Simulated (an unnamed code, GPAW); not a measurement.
# Ballistic transport through azulenedithiol between two Ir chains, from relaxation to T(E)

Aim: the conductance of azulenedithiol between two Ir chains after relaxation, and whether geometry, basis or functional moves it most.

Main program and level: GPAW 26.7.0 and the unnamed code; unnamed-code plane waves; relaxation of the junction with the lead ends held; PAW set soft_1, in the first sound run; inputs show where later runs differ.

## Step 1: The starting structure

The cell holds 34 atoms: 16 Ir, 2 S, 10 C and 6 H. Its edges and angles: a = 16.163 Å, b = 9.000 Å, c = 44.987 Å, α = 90.0°, β = 90.0°, γ = 90.0°. Regions: left lead, 8 atoms (8 Ir); channel, 18 atoms (2 S, 10 C and 6 H); right lead, 8 atoms (8 Ir). Vacuum lies along a and b. The structure is stacked along c, and the current runs across the ab planes.

## Step 2: Relaxing the atoms

Transmission follows bond lengths closely, so the atoms between the held lead ends are relaxed first, from a slightly shaken start that lets symmetry break.

File input.yaml:

```yaml
crystal:
  lattice:
    - [16.1627655964, 0.0, 0.0]
    - [0.0, 9.0, 0.0]
    - [0.0, 0.0, 44.987396219]
  atoms:
    - { symbol: Ir, position: [0.5, 0.5, 0.0255627153] }
    - { symbol: Ir, position: [0.5, 0.5, 0.0766881458] }
    - { symbol: Ir, position: [0.5, 0.5, 0.1278135763] }
    - { symbol: Ir, position: [0.5, 0.5, 0.1789390068] }
    - { symbol: Ir, position: [0.5, 0.5, 0.2300644374] }
    - { symbol: Ir, position: [0.5, 0.5, 0.2811898679] }
    - { symbol: Ir, position: [0.4999258951, 0.4958075443, 0.3340317947] }
    - { symbol: Ir, position: [0.5008942739, 0.5021451554, 0.3833020723] }
    - { symbol: S, position: [0.3616085427, 0.5011361485, 0.4028077672] }
    - { symbol: C, position: [0.3578200394, 0.5020688696, 0.4409009789] }
    - { symbol: H, position: [0.2269879533, 0.4976261265, 0.4494148183] }
    - { symbol: H, position: [0.4924178315, 0.5009421679, 0.4511479946] }
    - { symbol: C, position: [0.2922130832, 0.4970646004, 0.4579194909] }
    - { symbol: C, position: [0.4315763172, 0.4981256347, 0.4602578366] }
    - { symbol: C, position: [0.3185387065, 0.5026625814, 0.4888704239] }
    - { symbol: C, position: [0.4092837446, 0.4984030415, 0.4884966565] }
    - { symbol: H, position: [0.5321627673, 0.4979539459, 0.507590387] }
    - { symbol: H, position: [0.2007162214, 0.4984264621, 0.50726038] }
    - { symbol: C, position: [0.2655599855, 0.4991501238, 0.5118906896] }
    - { symbol: C, position: [0.4611986058, 0.4986987891, 0.5131341807] }
    - { symbol: C, position: [0.4445163435, 0.5024947012, 0.5414303375] }
    - { symbol: C, position: [0.290919647, 0.5026730334, 0.5430871129] }
    - { symbol: C, position: [0.3628851407, 0.5058234, 0.5559779124] }
    - { symbol: H, position: [0.2356451969, 0.4967441572, 0.5565129532] }
    - { symbol: H, position: [0.4986819221, 0.4953728698, 0.5573173923] }
    - { symbol: S, position: [0.366973896, 0.4952770103, 0.5950978339] }
    - { symbol: Ir, position: [0.5015087905, 0.4987429573, 0.6170834065] }
    - { symbol: Ir, position: [0.5002589113, 0.4943402626, 0.6659505661] }
    - { symbol: Ir, position: [0.5, 0.5, 0.7188101321] }
    - { symbol: Ir, position: [0.5, 0.5, 0.7699355626] }
    - { symbol: Ir, position: [0.5, 0.5, 0.8210609932] }
    - { symbol: Ir, position: [0.5, 0.5, 0.8721864237] }
    - { symbol: Ir, position: [0.5, 0.5, 0.9233118542] }
    - { symbol: Ir, position: [0.5, 0.5, 0.9744372847] }
kpoints:
  mp_grid: { grid: [1, 1, 2] }
hamiltonian:
  xc: pbe
  pseudopotentials: { kind: paw, paw: { folder: soft_1 } }
scf:
  occupations: { method: fermi_dirac, width: 0.1 }
relax:
  f_tol: 0.03
  max_steps: 80
  constraints: [{ sites: [0, 1, 2, 3, 4, 5, 28, 29, 30, 31, 32, 33] }]
```

Started as:

```bash
$ dft run input.yaml --threads 4 --pin off --max-ram 8192MiB --backend cpu --events-out ev --progress --plain --runs-dir out
```

Numbers of over 12 decimals in the logs are rounded to 6 here.

What it wrote:

```text
Engine: dft, aarch64-unknown-linux-gnu
Pseudopotentials: kind: paw
Pseudopotential: Ir, paw, valence charge 17, recommended cutoff 420 eV (normal), soft_1/Ir.paw
Pseudopotential: S, paw, valence charge 6, recommended cutoff 420 eV (normal), soft_1/S.paw
Pseudopotential: C, paw, valence charge 4, recommended cutoff 420 eV (normal), soft_1/C.paw
Pseudopotential: H, paw, valence charge 1, recommended cutoff 420 eV (normal), soft_1/H.paw
Functional definition: PBE
  parameter kappa = 0.804
  parameter beta = 0.066725
  exchange = pbe_x(kappa = kappa, mu = beta*pi^2/3)
  correlation = pbe_c(beta = beta)
Crystal: 34 atoms, lattice volume = 6544.087 Å³
Basis set: ecut = 420 eV, 127787 PW (Γ), exchange–correlation on 240×128×640 points (8 copies of the dense FFT grid, shifted against one another)
Bands: 199, of which v1, the nominal top of the filled ones, is band 165 counted from 1 (164 counted from 0)
Symmetry: 1 space group operations
Space group: P1 (ITA 1), of the structure as read, at distance tolerance 1.9e-4 Å
k-points: 2
Non-local potential: Ir, projectors of the file, l = 0: 3, l = 1: 2, l = 2: 2, l = 3: 1
Non-local potential: S, projectors of the file, l = 0: 2, l = 1: 2, l = 2: 1
Non-local potential: C, projectors of the file, l = 0: 2, l = 1: 2, l = 2: 1
Non-local potential: H, projectors of the file, l = 0: 2, l = 1: 1
PAW form: soft (Blöchl's): semilocal exchange-correlation on the pseudo side does not see the compensation charge
PAW one-centre angular grid: Ir, 590 points (default); XC on 64 Gauss nodes
PAW one-centre angular grid: S, 110 points (default); XC on 64 Gauss nodes
PAW one-centre angular grid: C, 110 points (default); XC on 64 Gauss nodes
PAW one-centre angular grid: H, 110 points (default); XC on 64 Gauss nodes
Initial density: superposition of atomic densities (neutral atoms: chi_scale 0, normalization atom)
Initial wavefunctions: pseudopotential atomic-orbital guess
Functional: x = pbe(κ = 0.804, μ = 0.219515), c = pbe(β = 0.066725)
SCF iter   1: F=—  HF=-195350.310620 eV  |F-HF|=—  |Δ(HF+E_count)|=         —  Δρ=2.61e-2  dr2=7.07e1  ethr=3.10e-3  ⟨swp⟩=9.0  Hψ=1847  notcnv=0  defer=2
preconditioner: auto → LDOS  [metal: Δε(μ)=0.101 eV  Ē_g=5.408 eV  σ=0.100 eV  W_gap=0.24  n_scr=514 (ndim 8)  ℏωp=6.4 eV  f_vac=0.819  D(μ)=41.12/eV (n_scr^D=144)  β→1.0]
SCF iter   2: F=—  HF=-195339.165429 eV  |F-HF|=—  |Δ(HF+E_count)|=    1.11e1  Δρ=1.61e-2  dr2=2.75e1  ethr=3.10e-3  ⟨swp⟩=8.5  Hψ=1345  notcnv=0  defer=7
SCF iter   3: F=—  HF=-195334.868142 eV  |F-HF|=—  |Δ(HF+E_count)|=    4.30e0  Δρ=4.39e-3  dr2=2.22e0  ethr=3.10e-3  ⟨swp⟩=3.5  Hψ=1043  notcnv=0  defer=10
SCF iter   4: F=—  HF=-195334.529716 eV  |F-HF|=—  |Δ(HF+E_count)|=   3.38e-1  Δρ=1.47e-3  dr2=2.65e-1  ethr=6.72e-4  ⟨swp⟩=2.5  Hψ=803  notcnv=0  defer=10
SCF iter   5: F=—  HF=-195334.501053 eV  |F-HF|=—  |Δ(HF+E_count)|=   2.87e-2  Δρ=5.73e-4  dr2=4.22e-2  ethr=8.04e-5  ⟨swp⟩=2.5  Hψ=674  notcnv=0  defer=10
SCF iter   6: F=—  HF=-195334.500237 eV  |F-HF|=—  |Δ(HF+E_count)|=   8.16e-4  Δρ=2.13e-4  dr2=5.70e-3  ethr=1.28e-5  ⟨swp⟩=2.0  Hψ=621  notcnv=0  defer=10
SCF iter   7: F=—  HF=-195334.500943 eV  |F-HF|=—  |Δ(HF+E_count)|=   7.06e-4  Δρ=9.43e-5  dr2=1.52e-3  ethr=1.73e-6  ⟨swp⟩=2.0  Hψ=558  notcnv=0  defer=10
SCF iter   8: F=—  HF=-195334.500990 eV  |F-HF|=—  |Δ(HF+E_count)|=   4.71e-5  Δρ=4.19e-5  dr2=2.95e-4  ethr=4.61e-7  ⟨swp⟩=1.5  Hψ=488  notcnv=0  defer=10
SCF iter   9: F=—  HF=-195334.500977 eV  |F-HF|=—  |Δ(HF+E_count)|=   1.34e-5  Δρ=1.91e-5  dr2=4.91e-5  ethr=8.95e-8  ⟨swp⟩=2.0  Hψ=598  notcnv=0  defer=10
SCF iter  10: F=-195334.500968 eV  HF=-195334.500977 eV  |F-HF|=9.29e-6  |Δ(HF+E_count)|=   1.39e-7  Δρ=9.80e-6  dr2=1.59e-5  ethr=6.82e-9  ⟨swp⟩=5.0  Hψ=1277  notcnv=0
SCF 1 converged in 10 iterations: F = -195334.500968 eV  dr2 = 1.59e-5
  greatest PAW one-centre occupation: 1.000 electrons in one spin orbital (limit 2), on the Ir atom at site 3 (counted from 0), in its partial waves of l = 0
relax step   1: F+E_penalty+E_count = -195334.50096776 eV  Δ(F+E_penalty+E_count) = +0.000e0 eV  max|allowed force component| = 5.363e0 eV/Å  Δτ_max = 0.0000 Å  (10 SCF iters, dr2 threshold 2.25e-5 eV, accepted)
Initial density: handed on by an earlier stage of this run
Initial wavefunctions: those handed on with the density
iter 1 solved again at ethr=9.40e-4 eV; its pass at ethr=3.10e-3 eV (dr2=3.10e0 eV) is discarded
SCF iter   1: F=—  HF=-195336.688823 eV  |F-HF|=—  |Δ(HF+E_count)|=         —  Δρ=6.03e-3  dr2=2.89e0  ethr=9.40e-4  ⟨swp⟩=1.0  Hψ=1748  notcnv=0  defer=10
preconditioner: auto → LDOS  [metal: Δε(μ)=0.021 eV  Ē_g=5.215 eV  σ=0.100 eV  W_gap=0.05  n_scr=514 (ndim 8)  ℏωp=6.5 eV  f_vac=0.836  D(μ)=53.28/eV (n_scr^D=204)  β→1.0]
SCF iter   2: F=—  HF=-195336.605480 eV  |F-HF|=—  |Δ(HF+E_count)|=   8.33e-2  Δρ=3.68e-3  dr2=1.49e0  ethr=8.77e-4  ⟨swp⟩=3.0  Hψ=746  notcnv=0  defer=10
SCF iter   3: F=—  HF=-195336.309113 eV  |F-HF|=—  |Δ(HF+E_count)|=   2.96e-1  Δρ=1.20e-3  dr2=2.09e-1  ethr=4.50e-4  ⟨swp⟩=3.0  Hψ=800  notcnv=0  defer=11
SCF iter   4: F=—  HF=-195336.279592 eV  |F-HF|=—  |Δ(HF+E_count)|=   2.95e-2  Δρ=4.23e-4  dr2=2.61e-2  ethr=6.33e-5  ⟨swp⟩=2.0  Hψ=523  notcnv=0  defer=11
SCF iter   5: F=—  HF=-195336.279279 eV  |F-HF|=—  |Δ(HF+E_count)|=   3.13e-4  Δρ=2.37e-4  dr2=9.05e-3  ethr=7.91e-6  ⟨swp⟩=2.0  Hψ=513  notcnv=0  defer=11
SCF iter   6: F=—  HF=-195336.279224 eV  |F-HF|=—  |Δ(HF+E_count)|=   5.49e-5  Δρ=1.32e-4  dr2=2.57e-3  ethr=2.74e-6  ⟨swp⟩=2.0  Hψ=510  notcnv=0  defer=12
SCF iter   7: F=—  HF=-195336.279204 eV  |F-HF|=—  |Δ(HF+E_count)|=   2.02e-5  Δρ=4.66e-5  dr2=3.06e-4  ethr=7.79e-7  ⟨swp⟩=2.0  Hψ=442  notcnv=0  defer=12
SCF iter   8: F=-195336.279204 eV  HF=-195336.279247 eV  |F-HF|=4.30e-5  |Δ(HF+E_count)|=   4.25e-5  Δρ=2.40e-5  dr2=8.33e-5  ethr=3.03e-8  ⟨swp⟩=3.0  Hψ=1384  notcnv=0
SCF 2 converged in 8 iterations: F = -195336.279204 eV  dr2 = 8.33e-5
  greatest PAW one-centre occupation: 1.000 electrons in one spin orbital (limit 2), on the Ir atom at site 5 (counted from 0), in its partial waves of l = 0
relax step   2: F+E_penalty+E_count = -195336.27920358 eV  Δ(F+E_penalty+E_count) = -1.778e0 eV  max|allowed force component| = 2.606e0 eV/Å  Δτ_max = 0.1948 Å  (8 SCF iters, dr2 threshold 1.00e-4 eV, accepted)
iter 1 solved again at ethr=2.76e-4 eV; its pass at ethr=3.10e-3 eV (dr2=9.10e-1 eV) is discarded
SCF iter   1: F=—  HF=-195336.977545 eV  |F-HF|=—  |Δ(HF+E_count)|=         —  Δρ=3.73e-3  dr2=8.37e-1  ethr=2.76e-4  ⟨swp⟩=1.0  Hψ=1524  notcnv=0  defer=5
[...]
relax step  10: F+E_penalty+E_count = -195338.40459347 eV  Δ(F+E_penalty+E_count) = -6.559e-2 eV  max|allowed force component| = 2.121e-1 eV/Å  Δτ_max = 0.2000 Å  (9 SCF iters, dr2 threshold 1.89e-5 eV, accepted)
relax step  11: F+E_penalty+E_count = -195338.42152962 eV  Δ(F+E_penalty+E_count) = -1.694e-2 eV  max|allowed force component| = 4.338e-2 eV/Å  Δτ_max = 0.1311 Å  (8 SCF iters, dr2 threshold 2.45e-5 eV, accepted)
relax step  12: F+E_penalty+E_count = -195338.42816298 eV  Δ(F+E_penalty+E_count) = -6.633e-3 eV  max|allowed force component| = 1.049e-1 eV/Å  Δτ_max = 0.1123 Å  (11 SCF iters, accepted)
relax step  13: F+E_penalty+E_count = -195338.43130504 eV  Δ(F+E_penalty+E_count) = -3.142e-3 eV  max|allowed force component| = 4.752e-2 eV/Å  Δτ_max = 0.0392 Å  (9 SCF iters, accepted)
relax step  14: F+E_penalty+E_count = -195338.43250125 eV  Δ(F+E_penalty+E_count) = -1.196e-3 eV  max|allowed force component| = 5.291e-2 eV/Å  Δτ_max = 0.0515 Å  (9 SCF iters, accepted)
SCF iter   1: F=—  HF=-195338.433237 eV  |F-HF|=—  |Δ(HF+E_count)|=         —  Δρ=3.93e-4  dr2=4.41e-3  ethr=1.42e-5  ⟨swp⟩=5.0  Hψ=942  notcnv=0  defer=6
preconditioner: auto → LDOS  [metal: Δε(μ)=0.059 eV  Ē_g=5.228 eV  σ=0.100 eV  W_gap=0.15  n_scr=514 (ndim 8)  ℏωp=6.5 eV  f_vac=0.835  D(μ)=47.68/eV (n_scr^D=170)  β→1.0]
SCF iter   2: F=—  HF=-195338.432609 eV  |F-HF|=—  |Δ(HF+E_count)|=   6.28e-4  Δρ=1.29e-4  dr2=1.71e-3  ethr=1.34e-6  ⟨swp⟩=3.0  Hψ=847  notcnv=0  defer=6
SCF iter   3: F=—  HF=-195338.432365 eV  |F-HF|=—  |Δ(HF+E_count)|=   2.44e-4  Δρ=4.71e-5  dr2=2.31e-4  ethr=5.17e-7  ⟨swp⟩=2.5  Hψ=711  notcnv=0  defer=6
SCF iter   4: F=—  HF=-195338.432383 eV  |F-HF|=—  |Δ(HF+E_count)|=   1.77e-5  Δρ=1.48e-5  dr2=2.80e-5  ethr=6.99e-8  ⟨swp⟩=2.5  Hψ=667  notcnv=0  defer=6
SCF iter   5: F=—  HF=-195338.432863 eV  |F-HF|=—  |Δ(HF+E_count)|=   4.80e-4  Δρ=5.09e-6  dr2=4.04e-6  ethr=8.49e-9  ⟨swp⟩=2.0  Hψ=587  notcnv=0  defer=6
SCF iter   6: F=—  HF=-195338.432867 eV  |F-HF|=—  |Δ(HF+E_count)|=   3.81e-6  Δρ=2.44e-6  dr2=9.29e-7  ethr=1.22e-9  ⟨swp⟩=2.0  Hψ=501  notcnv=0  defer=6
SCF iter   7: F=—  HF=-195338.432868 eV  |F-HF|=—  |Δ(HF+E_count)|=   1.13e-6  Δρ=1.10e-6  dr2=1.61e-7  ethr=2.82e-10  ⟨swp⟩=2.0  Hψ=613  notcnv=0  defer=6
SCF iter   8: F=-195338.432868 eV  HF=-195338.432868 eV  |F-HF|=1.09e-7  |Δ(HF+E_count)|=   2.56e-7  Δρ=5.38e-7  dr2=4.08e-8  ethr=3.03e-11  ⟨swp⟩=4.0  Hψ=1243  notcnv=0
SCF 15 converged in 8 iterations: F = -195338.432868 eV  dr2 = 4.08e-8
relax step  15: F+E_penalty+E_count = -195338.43286810 eV  Δ(F+E_penalty+E_count) = -3.668e-4 eV  max|allowed force component| = 2.176e-2 eV/Å  Δτ_max = 0.0147 Å  (8 SCF iters, accepted)
SCF converged after 8 iterations
Free energy (F): -195338.432868 eV
Harris-Foulkes:  -195338.432868 eV  (|F-HF|=1.09e-7)
Internal energy: -195336.916908 eV  (E = F + TS)
E sigma→0 (E₀):  -195337.674888 eV
Entropy (-TS):   -1.515960 eV (-44.587 meV/atom)
Fermi energy:    -4.106592 eV
--- Per-component energies (eV) ---
  E_band       = -9678.358032
  E_kinetic    = 9768.247920
  E_local      = -120659.270169  (includes V_loc(G=0)·N_el)
  E_nonlocal   = 3391.988646
  E_hartree    = 53628.638918
  E_xc         = -4313.487994
  E_vxc        = -4818.312714  (∫ρ·V_xc dr)
  E_paw        = -150479.754707  (= ΣΔE_a)
  E_vpaw       = -4618.288001  (= ΣTr[D̂ρ^β])
  E_aug_tail   = -0.000503  (compensation charges beyond the density's cutoff)
  E_ewald      = 13326.720981
  E_smearing   = -1.515960  (= −TS)
  E_closure    = -0.000000  (closes the sum)
  Σ components = -195338.432868   (vs F -195338.432868, Δ=0.00e0)
--- Forces (eV/Å), atoms counted from 1 ---
  atom   1  Ir     0.04516314     0.00058033    -0.00044159
  atom   2  Ir     0.01056004     0.00053854    -0.10016259
  atom   3  Ir    -0.02394094    -0.00091781    -0.03052221
  atom   4  Ir    -0.01092239     0.00004529     0.29554493
  atom   5  Ir    -0.43673702    -0.00675657    -0.23170346
  atom   6  Ir     0.42758987     0.00580656     0.12893796
  atom   7  Ir    -0.02176201     0.00134214    -0.00296642
  atom   8  Ir     0.01724976    -0.00148813    -0.00278732
  atom   9  S     -0.00694022     0.00187043    -0.00168138
  atom  10  C      0.00543527     0.00072611    -0.00346360
  atom  11  H     -0.00160056    -0.00114280     0.00243630
  atom  12  H     -0.00285464    -0.00041397    -0.00090695
  atom  13  C     -0.00240061     0.00102100     0.00171241
  atom  14  C     -0.00219473    -0.00003245    -0.00015948
  atom  15  C     -0.00063330    -0.00110349    -0.00371733
  atom  16  C      0.00243546     0.00196725     0.00078042
  atom  17  H     -0.00005096    -0.00109677    -0.00143464
  atom  18  H     -0.00102800    -0.00199543     0.00258411
  atom  19  C      0.00006532    -0.00273583    -0.00032773
  atom  20  C     -0.00038396    -0.00111283     0.00420580
  atom  21  C      0.00289879     0.00032572    -0.00504594
  atom  22  C      0.00298723     0.00093808     0.00094261
  atom  23  C     -0.00029091    -0.00377058     0.01385452
  atom  24  H     -0.00154894     0.00247200    -0.00208610
  atom  25  H      0.00105205     0.00274330    -0.00075477
  atom  26  S      0.00478466     0.00354582    -0.00095276
  atom  27  Ir    -0.00961354    -0.00098089    -0.00515268
  atom  28  Ir     0.00285840     0.00035186    -0.00140361
  atom  29  Ir     0.41181231     0.00741579    -0.12059401
  atom  30  Ir    -0.43391621    -0.00889108     0.23156951
  atom  31  Ir    -0.01146871    -0.00015733    -0.29854293
  atom  32  Ir    -0.02333587    -0.00003227     0.03140197
  atom  33  Ir     0.01056102    -0.00022328     0.10069397
  atom  34  Ir     0.04602076     0.00115037     0.00020197
  max |Σ_I F_I| component: 1.49e-4 eV/Å
--- Relaxed structure (15 steps of the walk, 15 accepted, 0 SCFs on fresh bases) ---
  F+E_penalty+E_count = -195338.43286810 eV   max|allowed force component| = 2.176e-2 eV/Å
  atoms:
    - { symbol: Ir, position: [0.5, 0.5, 0.025563] }
    - { symbol: Ir, position: [0.5, 0.5, 0.0766881458] }
    - { symbol: Ir, position: [0.5, 0.5, 0.1278135763] }
    - { symbol: Ir, position: [0.5, 0.5, 0.178939] }
    - { symbol: Ir, position: [0.5, 0.5, 0.230064] }
    - { symbol: Ir, position: [0.5, 0.5, 0.2811898679] }
    - { symbol: Ir, position: [0.403886, 0.497308, 0.318542] }
    - { symbol: Ir, position: [0.431667, 0.498237, 0.368207] }
    - { symbol: S, position: [0.337730, 0.497067, 0.402685] }
    - { symbol: C, position: [0.355865, 0.497332, 0.440831] }
    - { symbol: H, position: [0.220471, 0.497364, 0.451456] }
    - { symbol: H, position: [0.491416, 0.497353, 0.451917] }
    - { symbol: C, position: [0.283948, 0.497300, 0.459427] }
    - { symbol: C, position: [0.427606, 0.497323, 0.459530] }
    - { symbol: C, position: [0.309240, 0.497126, 0.489007] }
    - { symbol: C, position: [0.401293, 0.497105, 0.489206] }
    - { symbol: H, position: [0.518540, 0.497070, 0.510329] }
    - { symbol: H, position: [0.190091, 0.496969, 0.508413] }
    - { symbol: C, position: [0.256074, 0.496750, 0.513799] }
    - { symbol: C, position: [0.452043, 0.496856, 0.514871] }
    - { symbol: C, position: [0.431543, 0.496196, 0.544911] }
    - { symbol: C, position: [0.274234, 0.495902, 0.543882] }
    - { symbol: C, position: [0.352233, 0.495606, 0.558581] }
    - { symbol: H, position: [0.220715, 0.495339, 0.558707] }
    - { symbol: H, position: [0.483851, 0.495802, 0.560259] }
    - { symbol: S, position: [0.336220, 0.493587, 0.597637] }
    - { symbol: Ir, position: [0.430923, 0.496217, 0.631943] }
    - { symbol: Ir, position: [0.403412, 0.496204, 0.681604] }
    - { symbol: Ir, position: [0.5, 0.5, 0.718810] }
    - { symbol: Ir, position: [0.5, 0.5, 0.769936] }
    - { symbol: Ir, position: [0.5, 0.5, 0.821061] }
    - { symbol: Ir, position: [0.5, 0.5, 0.872186] }
    - { symbol: Ir, position: [0.5, 0.5, 0.923312] }
    - { symbol: Ir, position: [0.5, 0.5, 0.9744372847] }
```

The job ended after 15 min (4 threads of Arm Neoverse V1, shared host; peak memory 7.3 GiB; 56 min of CPU time).

Relaxation path:

```csv
step,energy less that of the first step (eV),largest force component (eV/Å)
1,0.0000,5.3625
2,-1.7782,2.6063
3,-2.3211,0.9899
4,-2.6141,0.5439
5,-2.9159,0.4952
6,-3.2096,0.3613
7,-3.4817,0.3221
8,-3.7034,0.2520
9,-3.8380,0.1860
10,-3.9036,0.2121
11,-3.9206,0.0434
12,-3.9272,0.1049
13,-3.9303,0.0475
14,-3.9315,0.0529
15,-3.9319,0.0218
```

The atoms that moved most (Å):

```csv
atom,dx,dy,dz,length
Ir28,-1.565,0.017,0.704,1.717
Ir7,-1.552,0.014,-0.697,1.702
Ir27,-1.141,-0.023,0.669,1.322
Ir8,-1.119,-0.035,-0.679,1.309
S26,-0.497,-0.015,0.114,0.510
S9,-0.386,-0.037,-0.006,0.388
C22,-0.270,-0.061,0.036,0.279
H25,-0.240,0.004,0.132,0.274
```

Numbers from this step:

- free energy: -195338.4329 eV
- smearing term TS: 1.516 eV
- symmetry operations: 1

The relaxation lowered the energy of the cell by 3.93 eV.

[end of part 1 of 4]

[Logs are printed without paths, hosts, clocks, repeated set-up lines and the standing remarks that a program may print on its own settings, such as how far it seeks lower states.]

[Hosts, paths, dates, database ids (printed as entryN), source tags and the programs' standing remarks are cut or masked in the printed files.]
